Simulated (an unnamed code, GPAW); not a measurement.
**Cutoff, mesh and smearing for 1T-VSTe under 2H-WSe2, AA'**

Aim: the settings at which the work function of 1T-VSTe under 2H-WSe2, AA' stops moving.

Program: GPAW 26.7.0 and the unnamed code. Level of theory: unnamed-code plane waves; layer without images along its normal, relaxation of atoms and in-plane cell, with D3(BJ) dispersion, in the first sound run; inputs show where later runs differ. Results are calculated unless marked as measured.

### Step 1. The structure

The cell holds 6 atoms: 1 Te, 1 V, 1 S, 2 Se and 1 W. Its edges and angles: a = 3.353 Å, b = 3.352 Å, c = 26.236 Å, α = 90.0°, β = 90.0°, γ = 120.0°. Regions: layer 1: 1T-VSTe, 3 atoms (1 Te, 1 V and 1 S); layer 2: 2H-WSe2, 3 atoms (2 Se and 1 W). Vacuum lies along c.

### Step 2. Relaxation

Forces are removed first; all later runs use this geometry.

The input, input.yaml:

```yaml
crystal:
  lattice:
    - [3.3525, 0.0, 0.0]
    - [-1.67625, 2.9033501662, 0.0]
    - [0.0, 0.0, 26.2357934867]
  atoms:
    - { symbol: Te, position: [0.6666666667, 0.3333333333, 0.3049269314] }
    - { symbol: V, position: [0.0, 0.0, 0.3801255914], spin: 1.0 }
    - { symbol: S, position: [0.3333333333, 0.6666666667, 0.4362530739] }
    - { symbol: Se, position: [0.0, 0.0, 0.5525064665] }
    - { symbol: W, position: [0.3333333333, 0.6666666667, 0.6237897675] }
    - { symbol: Se, position: [0.0, 0.0, 0.6950730686] }
  periodic: [true, true, false]
magnetization:
  spin_polarized: true
kpoints:
  mp_grid: { grid: [9, 9, 1] }
hamiltonian:
  xc: pbe
  dispersion: d3bj
scf:
  occupations: { method: fermi_dirac, width: 0.05 }
relax:
  f_tol: 0.01
  max_steps: 90
  cell: {}
```

The run is started by

```sh
$ dft run input.yaml --threads 4 --pin off --max-ram 8192MiB --backend cpu --events-out ev --progress --plain --runs-dir out
```

Numbers of over 12 decimals in the logs are rounded to 6 here.

The log of the run:

```text
Warning: crystal.periodic: the lattice vector that does not repeat stood 0.000° off the slab's normal, 26.236 Å along it as the deck builds it. The run solves the slab on a vector along the normal, 44.272 Å long, with every atom where it was (on the deck's vector they left 16.00 Å outside them, and the widest stretch free of ions among them is 3.05 Å). A fractional position that the run reports is one of the run's ce [...]
crystal.periodic: the lattice vector that does not repeat stood 0.000° off the slab's normal, 26.236 Å along it as the deck builds it. The run solves the slab on a vector along the normal, 44.272 Å long, with every atom where it was (on the deck's vector they left 16.00 Å outside them, and the widest stretch free of ions among them is 3.05 Å). A fractional position that the run reports is one of the run's cell, which [...]
Engine: dft, aarch64-unknown-linux-gnu
Pseudopotentials: kind: paw
Pseudopotential: Te, paw, valence charge 16, recommended cutoff 420 eV (normal), Te.paw
Pseudopotential: V, paw, valence charge 13, recommended cutoff 420 eV (normal), V.paw
Pseudopotential: S, paw, valence charge 6, recommended cutoff 420 eV (normal), S.paw
Pseudopotential: Se, paw, valence charge 16, recommended cutoff 420 eV (normal), Se.paw
Pseudopotential: W, paw, valence charge 14, recommended cutoff 420 eV (normal), W.paw
Functional definition: PBE
  parameter kappa = 0.804
  parameter beta = 0.066725
  exchange = pbe_x(kappa = kappa, mu = beta*pi^2/3)
  correlation = pbe_c(beta = beta)
Crystal: 6 atoms, lattice volume = 430.917 Å³
Basis set: ecut = 420 eV, 8535 PW (Γ), exchange–correlation on 48×48×600 points (8 copies of the dense FFT grid, shifted against one another)
Bands: 50, of which v1, the nominal top of the filled ones, is band 41 counted from 1 (40 counted from 0)
Symmetry: 6 space group operations
Space group: P3m1 (ITA 156), of the structure as read, at distance tolerance 7.6e-5 Å
Magnetic group: BNS 156.49 (UNI 1279), of the structure as read, at distance tolerance 7.6e-5 Å
k-points: 12 of 81 (time reversal used)
Non-local potential: Te, projectors of the file, l = 0: 2, l = 1: 2, l = 2: 2, l = 3: 2
Non-local potential: V, projectors of the file, l = 0: 3, l = 1: 2, l = 2: 3, l = 3: 1
Non-local potential: S, projectors of the file, l = 0: 2, l = 1: 2, l = 2: 2
Non-local potential: Se, projectors of the file, l = 0: 2, l = 1: 2, l = 2: 3, l = 3: 1
Non-local potential: W, projectors of the file, l = 0: 3, l = 1: 2, l = 2: 2, l = 3: 1
PAW form: soft (Blöchl's): semilocal exchange-correlation on the pseudo side does not see the compensation charge
PAW one-centre angular grid: Te, 590 points (default); XC on 64 Gauss nodes
PAW one-centre angular grid: V, 590 points (default); XC on 64 Gauss nodes
PAW one-centre angular grid: S, 110 points (default); XC on 64 Gauss nodes
PAW one-centre angular grid: Se, 590 points (default); XC on 64 Gauss nodes
PAW one-centre angular grid: W, 590 points (default); XC on 64 Gauss nodes
Starting moments: Σ|m| = 1 μB on 1 of 6 sites
Initial wavefunctions: pseudopotential atomic-orbital guess
Functional: x = pbe(κ = 0.804, μ = 0.219515), c = pbe(β = 0.066725)
SCF iter   1: F=—  HF=-32123.288491 eV  |F-HF|=—  |Δ(HF+E_count)|=         —  Δρ=1.14e-2 (↑1.14e-2 ↓1.02e-2)  dr2=5.71e0  dr2_m=2.15e-2  M=0.855 μB ∫|m|=0.996 μB  β_m=0.30  ethr=3.10e-3  ⟨swp⟩=15.3  Hψ=7546  notcnv=0  defer=7
Mixer restart at iter 1: flushing history
preconditioner: auto → LDOS  [metal: Δε(μ)=0.079 eV  Ē_g=7.614 eV  σ=0.050 eV  W_gap=0.37  n_scr=28 (ndim 8)  ℏωp=10.6 eV  f_vac=0.679  D(μ)=1.43/eV (n_scr^D=10)]
spin=Collinear: LDOS preconditioning applied to the charge; magnetization (m = ρ↑ − ρ↓) channel mixes plain (no charge-response kernel on spin).
SCF iter   2: F=—  HF=-32122.393204 eV  |F-HF|=—  |Δ(HF+E_count)|=   8.95e-1  Δρ=6.04e-3 (↑6.04e-3 ↓5.74e-3)  dr2=1.08e0  dr2_m=8.84e-3  M=0.879 μB ∫|m|=1.034 μB  β_m=0.40  ethr=3.10e-3  ⟨swp⟩=3.5  Hψ=2118  notcnv=0  defer=34
SCF iter   3: F=—  HF=-32122.290601 eV  |F-HF|=—  |Δ(HF+E_count)|=   1.03e-1  Δρ=2.86e-3 (↑2.71e-3 ↓2.86e-3)  dr2=3.48e-1  dr2_m=2.58e-3  M=0.899 μB ∫|m|=1.069 μB  β_m=0.38  ethr=1.33e-3  ⟨swp⟩=3.0  Hψ=2209  notcnv=0  defer=34
SCF iter   4: F=—  HF=-32122.287574 eV  |F-HF|=—  |Δ(HF+E_count)|=   3.03e-3  Δρ=1.85e-3 (↑1.70e-3 ↓1.85e-3)  dr2=1.02e-1  dr2_m=1.64e-3  M=0.903 μB ∫|m|=1.080 μB  β_m=0.42  ethr=4.30e-4  ⟨swp⟩=3.0  Hψ=1964  notcnv=0  defer=32
SCF iter   5: F=—  HF=-32122.309126 eV  |F-HF|=—  |Δ(HF+E_count)|=         —  Δρ=1.36e-3 (↑1.23e-3 ↓1.36e-3)  dr2=7.54e-2  dr2_m=1.92e-3  M=0.925 μB ∫|m|=1.133 μB  β_m=0.42  ethr=1.26e-4  ⟨swp⟩=3.0  Hψ=2062  notcnv=0  defer=32
SCF iter   6: F=—  HF=-32122.313816 eV  |F-HF|=—  |Δ(HF+E_count)|=   4.69e-3  Δρ=9.79e-4 (↑8.47e-4 ↓9.79e-4)  dr2=5.72e-2  dr2_m=1.14e-3  M=0.933 μB ∫|m|=1.158 μB  β_m=0.33  ethr=9.31e-5  ⟨swp⟩=3.0  Hψ=2027  notcnv=0  defer=32
SCF iter   7: F=—  HF=-32122.310001 eV  |F-HF|=—  |Δ(HF+E_count)|=   3.82e-3  Δρ=6.59e-4 (↑5.38e-4 ↓6.59e-4)  dr2=1.38e-2  dr2_m=8.34e-4  M=0.935 μB ∫|m|=1.165 μB  β_m=0.54  ethr=7.06e-5  ⟨swp⟩=2.0  Hψ=1613  notcnv=0  defer=32
SCF iter   8: F=—  HF=-32122.309280 eV  |F-HF|=—  |Δ(HF+E_count)|=   7.21e-4  Δρ=3.58e-4 (↑3.58e-4 ↓2.60e-4)  dr2=2.81e-3  dr2_m=2.81e-4  M=0.939 μB ∫|m|=1.182 μB  β_m=0.55  ethr=1.71e-5  ⟨swp⟩=2.3  Hψ=1461  notcnv=0  defer=32
SCF iter   9: F=—  HF=-32122.309184 eV  |F-HF|=—  |Δ(HF+E_count)|=   9.55e-5  Δρ=5.77e-5 (↑5.77e-5 ↓5.62e-5)  dr2=1.82e-4  dr2_m=4.52e-6  M=0.943 μB ∫|m|=1.198 μB  β_m=0.54  ethr=3.47e-6  ⟨swp⟩=2.8  Hψ=1779  notcnv=0  defer=32
SCF iter  10: F=—  HF=-32122.309178 eV  |F-HF|=—  |Δ(HF+E_count)|=   6.95e-6  Δρ=2.70e-5 (↑1.94e-5 ↓2.70e-5)  dr2=1.48e-5  dr2_m=9.66e-7  M=0.943 μB ∫|m|=1.199 μB  β_m=0.62  ethr=2.25e-7  ⟨swp⟩=2.8  Hψ=2067  notcnv=0  defer=32
SCF iter  11: F=—  HF=-32122.309186 eV  |F-HF|=—  |Δ(HF+E_count)|=   8.43e-6  Δρ=1.32e-5 (↑1.32e-5 ↓9.07e-6)  dr2=4.49e-6  dr2_m=2.32e-7  M=0.943 μB ∫|m|=1.200 μB  β_m=0.54  ethr=1.83e-8  ⟨swp⟩=3.2  Hψ=2489  notcnv=0  defer=32
SCF iter  12: F=—  HF=-32122.309186 eV  |F-HF|=—  |Δ(HF+E_count)|=   3.36e-8  Δρ=5.36e-6 (↑4.02e-6 ↓5.36e-6)  dr2=4.99e-7  dr2_m=4.64e-8  M=0.943 μB ∫|m|=1.201 μB  β_m=0.53  ethr=5.54e-9  ⟨swp⟩=2.9  Hψ=1873  notcnv=0  defer=32
SCF iter  13: F=—  HF=-32122.309186 eV  |F-HF|=—  |Δ(HF+E_count)|=   3.37e-7  Δρ=2.13e-6 (↑1.76e-6 ↓2.13e-6)  dr2=2.54e-8  dr2_m=7.68e-9  M=0.943 μB ∫|m|=1.201 μB  β_m=0.60  ethr=6.17e-10  ⟨swp⟩=3.7  Hψ=2268  notcnv=0  defer=32
[...]
relax step   4: F+E_penalty+E_count = -32123.13380247 eV  Δ(F+E_penalty+E_count) = +2.104e-2 eV  max|allowed force component| = 2.612e-1 eV/Å  Δτ_max = 0.1949 Å  P = -0.302 N/m  Ω = 421.815 Å³  energy of the carried Pulay correction = +4.444e-4 eV  fix = [c, alpha, beta]  (11 SCF iters, dr2 threshold 6.00e-7 eV, rejected (line search))
[...]
relax step   5: F+E_penalty+E_count = -32123.16131563 eV  Δ(F+E_penalty+E_count) = -6.472e-3 eV  max|allowed force component| = 3.401e-2 eV/Å  Δτ_max = 0.0504 Å  P = -0.350 N/m  Ω = 422.526 Å³  energy of the carried Pulay correction = +4.094e-4 eV  fix = [c, alpha, beta]  reactions: c -0.000 N/m  (18 SCF iters, accepted)
[...]
relax step   6: F+E_penalty+E_count = -32123.16252620 eV  Δ(F+E_penalty+E_count) = -1.211e-3 eV  max|allowed force component| = 2.006e-2 eV/Å  Δτ_max = 0.0250 Å  P = -0.061 N/m  Ω = 421.340 Å³  energy of the carried Pulay correction = +4.679e-4 eV  fix = [c, alpha, beta]  reactions: c -0.000 N/m  (10 SCF iters, dr2 threshold 7.49e-8 eV, accepted)
[...]
relax step   7: F+E_penalty+E_count = -32123.16255712 eV  Δ(F+E_penalty+E_count) = -3.092e-5 eV  max|allowed force component| = 2.690e-3 eV/Å  Δτ_max = 0.0016 Å  P = -0.002 N/m  Ω = 421.187 Å³  energy of the carried Pulay correction = +4.754e-4 eV  fix = [c, alpha, beta]  reactions: c -0.000 N/m  (7 SCF iters, dr2 threshold 2.52e-8 eV, accepted)
Initial wavefunctions: pseudopotential atomic-orbital guess (no wavefunctions were taken with the density)
iter 1 solved again at ethr=6.60e-8 eV; its pass at ethr=3.10e-3 eV (dr2=5.35e-5 eV) is discarded
SCF iter   1: F=—  HF=-32123.162165 eV  |F-HF|=—  |Δ(HF+E_count)|=         —  Δρ=9.08e-6 (↑8.98e-6 ↓9.08e-6)  dr2=3.47e-7  dr2_m=2.93e-9  M=0.804 μB ∫|m|=0.955 μB  β_m=0.65  ethr=6.60e-8  ⟨swp⟩=7.0  Hψ=13011  notcnv=0
preconditioner: auto → LDOS  [metal: Δε(μ)=0.045 eV  Ē_g=7.851 eV  σ=0.050 eV  W_gap=0.21  n_scr=24 (ndim 8)  ℏωp=10.7 eV  f_vac=0.699  D(μ)=1.27/eV (n_scr^D=10)]
spin=Collinear: LDOS preconditioning applied to the charge; magnetization (m = ρ↑ − ρ↓) channel mixes plain (no charge-response kernel on spin).
SCF iter   2: F=—  HF=-32123.162007 eV  |F-HF|=—  |Δ(HF+E_count)|=   1.59e-4  Δρ=3.81e-6 (↑3.81e-6 ↓3.33e-6)  dr2=1.18e-7  dr2_m=2.06e-9  M=0.804 μB ∫|m|=0.955 μB  β_m=0.53  ethr=4.28e-10  ⟨swp⟩=4.1  Hψ=3184  notcnv=0
SCF iter   3: F=—  HF=-32123.162007 eV  |F-HF|=—  |Δ(HF+E_count)|=   3.45e-8  Δρ=1.93e-6 (↑1.93e-6 ↓1.83e-6)  dr2=1.88e-7  dr2_m=3.45e-10  M=0.804 μB ∫|m|=0.955 μB  β_m=0.45  ethr=1.45e-10  ⟨swp⟩=3.2  Hψ=2149  notcnv=0
SCF iter   4: F=—  HF=-32123.162007 eV  |F-HF|=—  |Δ(HF+E_count)|=   7.79e-9  Δρ=1.23e-6 (↑1.23e-6 ↓1.14e-6)  dr2=1.47e-7  dr2_m=2.23e-10  M=0.804 μB ∫|m|=0.955 μB  β_m=0.34  ethr=1.45e-10  ⟨swp⟩=2.7  Hψ=1705  notcnv=0
SCF iter   5: F=—  HF=-32123.162007 eV  |F-HF|=—  |Δ(HF+E_count)|=  4.00e-10  Δρ=6.65e-7 (↑6.65e-7 ↓5.82e-7)  dr2=2.02e-8  dr2_m=1.44e-10  M=0.804 μB ∫|m|=0.955 μB  β_m=0.36  ethr=1.45e-10  ⟨swp⟩=2.6  Hψ=1463  notcnv=0
SCF iter   6: F=—  HF=-32123.162007 eV  |F-HF|=—  |Δ(HF+E_count)|=   6.35e-9  Δρ=2.82e-7 (↑2.82e-7 ↓2.05e-7)  dr2=1.01e-9  dr2_m=8.15e-11  M=0.804 μB ∫|m|=0.955 μB  β_m=0.40  ethr=2.49e-11  ⟨swp⟩=2.9  Hψ=1724  notcnv=0
SCF iter   7: F=—  HF=-32123.162007 eV  |F-HF|=—  |Δ(HF+E_count)|=   7.28e-9  Δρ=1.57e-7 (↑1.57e-7 ↓1.15e-7)  dr2=1.08e-10  dr2_m=4.32e-11  M=0.804 μB ∫|m|=0.955 μB  β_m=0.52  ethr=1.24e-12  ⟨swp⟩=3.1  Hψ=2031  notcnv=0
SCF iter   8: F=—  HF=-32123.162007 eV  |F-HF|=—  |Δ(HF+E_count)|=   4.26e-9  Δρ=5.11e-8 (↑4.23e-8 ↓5.11e-8)  dr2=1.64e-11  dr2_m=7.28e-12  M=0.804 μB ∫|m|=0.955 μB  β_m=0.57  ethr=1.00e-12  ⟨swp⟩=1.9  Hψ=1394  notcnv=0
SCF iter   9: F=-32123.162007 eV  HF=-32123.162007 eV  |F-HF|=1.46e-10  |Δ(HF+E_count)|=  2.87e-10  Δρ=2.09e-8 (↑2.09e-8 ↓1.34e-8)  dr2=2.85e-12  dr2_m=9.08e-13  M=0.804 μB ∫|m|=0.955 μB  ethr=1.00e-12  ⟨swp⟩=8.3  Hψ=7160  notcnv=0
SCF 8 converged in 9 iterations: F = -32123.162007 eV  dr2 = 2.85e-12
relax step   8: F+E_penalty+E_count = -32123.16200676 eV  Δ(F+E_penalty+E_count) = +5.504e-4 eV  max|allowed force component| = 2.659e-3 eV/Å  Δτ_max = 0.0000 Å  P = +0.003 N/m  Ω = 421.187 Å³  fix = [c, alpha, beta]  reactions: c +0.000 N/m  stress off target by 3.33e-3 N/m on what of the cell is left free  SCF on the basis re-selected at this cell (its energy is not comparable with the rows above)  (9 SCF iters)
basis re-selected at this cell: Δ(F+E_penalty+E_count) = +5.504e-4 eV, ΔP = +0.005 N/m vs the last step (what re-selecting the basis moved, of the pressure what is left beyond the Pulay correction that the steps carried, after the strain that the cell walked since its last selection, with what the two solves' SCF thresholds leave and, on support functions, any second-order correction that the steps lacked; it is no m [...]
SCF converged after 9 iterations
Magnetization: 0.8043 μB (40.9021 up, 40.0979 down)
Absolute magnetization: 0.9560 μB (∫|ρ↑−ρ↓|, with the PAW one-centre terms)
Spin contamination: 0.0300 ħ² per cell (⟨S²⟩ above its minimum at these occupations)
Per-site moments (μB) at R_I (Å): [(-0.035049, 1.115206), (0.674173, 0.955769), (0.000567369, 0.955769), (-0.00110355, 1.047779), (-0.000903954, 1.047779), (0.000482026, 1.048856)]
Free energy (F): -32123.162007 eV
Harris-Foulkes:  -32123.162007 eV  (|F-HF|=1.46e-10)
Internal energy: -32123.150535 eV  (E = F + TS)
E sigma→0 (E₀):  -32123.156271 eV
Entropy (-TS):   -0.011472 eV (-1.912 meV/atom)
Fermi energy:    -4.548151 eV
--- Per-component energies (eV) ---
  E_band       = -2621.405258
  E_kinetic    = 1314.373760
  E_local      = -444781.460231  (includes V_loc(G=0)·N_el)
  E_nonlocal   = -1516.609942
  E_hartree    = 221714.042933
  E_xc         = -828.910762
  E_vxc        = -794.455718  (∫ρ·V_xc dr)
  E_paw        = -18761.466745  (= ΣΔE_a)
  E_vpaw       = -271.337781  (= ΣTr[D̂ρ^β])
  E_aug_tail   = -0.001161  (compensation charges beyond the density's cutoff)
  E_ewald      = 210739.287270
  E_disp       = -2.405658  (pairwise vdW)
  E_smearing   = -0.011472  (= −TS)
  E_closure    = -0.000000  (closes the sum)
  Σ components = -32123.162007   (vs F -32123.162007, Δ=0.00e0)
--- Forces (eV/Å), atoms counted from 1 ---
  atom   1  Te     0.00000000     0.00000000    -0.00178968
  atom   2  V     -0.00000000    -0.00000000     0.00265885
  atom   3  S      0.00000000    -0.00000000    -0.00076445
  atom   4  Se     0.00000000     0.00000000    -0.00028590
  atom   5  W      0.00000000    -0.00000000    -0.00085216
  atom   6  Se     0.00000000     0.00000000     0.00103253
  max |Σ_I F_I| component: 7.98e-7 eV/Å
--- 2D stress c σ (N/m, compression-positive) ---
        0.003328      -0.000000       0.000000
       -0.000000       0.003328      -0.000000
        0.000000      -0.000000       0.000000
  P = ½ c Tr σ = 0.0033 N/m
--- Relaxed structure (7 steps of the walk, 6 accepted, 1 SCFs on fresh bases) ---
  F+E_penalty+E_count = -32123.16200676 eV   max|allowed force component| = 2.659e-3 eV/Å   (the final SCF, on the basis selected at the relaxed cell)
  cell:  # Å, volume = 421.1872 Å³
    - [3.314437, 0, 0]
    - [-1.657218, 2.870386, 0]
    - [0, 0, 44.271587]
  atoms:
    - { symbol: Te, position: [0.666667, 0.333333, 0.187788] }
    - { symbol: V, position: [-2.4343054637081373e-17, -5.2427198384717823e-17, 0.230925] }
    - { symbol: S, position: [0.333333, 0.666667, 0.260435] }
    - { symbol: Se, position: [-3.460099450356499e-17, -5.24271983847178e-17, 0.327021] }
    - { symbol: W, position: [0.333333, 0.666667, 0.364751] }
    - { symbol: Se, position: [-4.9730318188862014e-17, -5.24271983847178e-17, 0.402570] }
```

Run time: 2.4 min. Hardware: 4 threads of Arm Neoverse V1, shared host; peak memory 1.2 GiB; 9.2 min of CPU time.

Step by step:

```csv
step,energy less that of the first step (eV),largest force component (eV/Å),volume (Å³)
1,0.0000,2.7161,430.92
2,-0.7709,0.7632,425.47
3,-0.8457,0.1943,418.10
4,-0.8246,0.2612,421.82
5,-0.8521,0.0340,422.53
6,-0.8533,0.0201,421.34
7,-0.8534,0.0027,421.19
8*,-0.8528,0.0027,421.19
```

Relaxation steps marked * repeat the geometry before them on a plane-wave basis chosen anew for their cell, so energy and pressure can jump there. Relaxation step 4 was tried and not accepted.

The run keeps the 6 symmetry operations that it works with, so distortions that break them were not tested.

```csv
cell as run,before,after,change
a (Å),3.353,3.314,-1.1 %
b (Å),3.352,3.314,-1.1 %
```

The atoms that moved most (Å, along periodic axes as changes of fractional coordinates times the final cell, across vacuum about the mean position):

```csv
atom,dx,dy,dz,length
Se6,0.000,0.000,-0.413,0.413
Te1,0.000,0.000,0.314,0.314
V2,0.000,0.000,0.251,0.251
W5,0.000,0.000,-0.218,0.218
S3,0.000,0.000,0.084,0.084
Se4,0.000,0.000,-0.018,0.018
```

The relaxed structure:

```cif
data_structure
_symmetry_space_group_name_H-M 'P 1'
_symmetry_Int_Tables_number 1
_cell_length_a 3.3144
_cell_length_b 3.3144
_cell_length_c 44.2716
_cell_angle_alpha 90.000
_cell_angle_beta 90.000
_cell_angle_gamma 120.000
_cell_volume 421.19
loop_
_atom_site_label
_atom_site_type_symbol
_atom_site_fract_x
_atom_site_fract_y
_atom_site_fract_z
_atom_site_occupancy
Te1 Te 0.66667 0.33333 0.18779 1
V2 V 0.00000 0.00000 0.23093 1
S3 S 0.33333 0.66667 0.26043 1
Se4 Se 0.00000 0.00000 0.32702 1
W5 W 0.33333 0.66667 0.36475 1
Se6 Se 0.00000 0.00000 0.40257 1
```

This step gave:

| Quantity | Value |
| --- | --- |
| free energy | -32123.1620 eV |
| smearing term TS | 0.01147 eV |
| magnetization | 0.8043 μB |
| absolute magnetization | 0.9560 μB |
| site moments | -0.03505, 0.6742, 5.67e-4, -0.001104, -9.04e-4, 4.82e-4 μB |
| symmetry operations | 6 |

Site moment by atom:

```csv
atom,site moment (μB)
Te1,-0.035
V2,0.674
S3,0.001
Se4,-0.001
W5,-0.001
Se6,0.000
```

The relaxation lowered the energy of the cell by 0.853 eV.

(Continued in part 2 of 3.)

[Logs are printed without paths, hosts, clocks, repeated set-up lines and the standing remarks that a program may print on its own settings, such as how far it seeks lower states.]

[Hosts, paths, dates, database ids (printed as entryN), source tags and the programs' standing remarks are cut or masked in the printed files.]
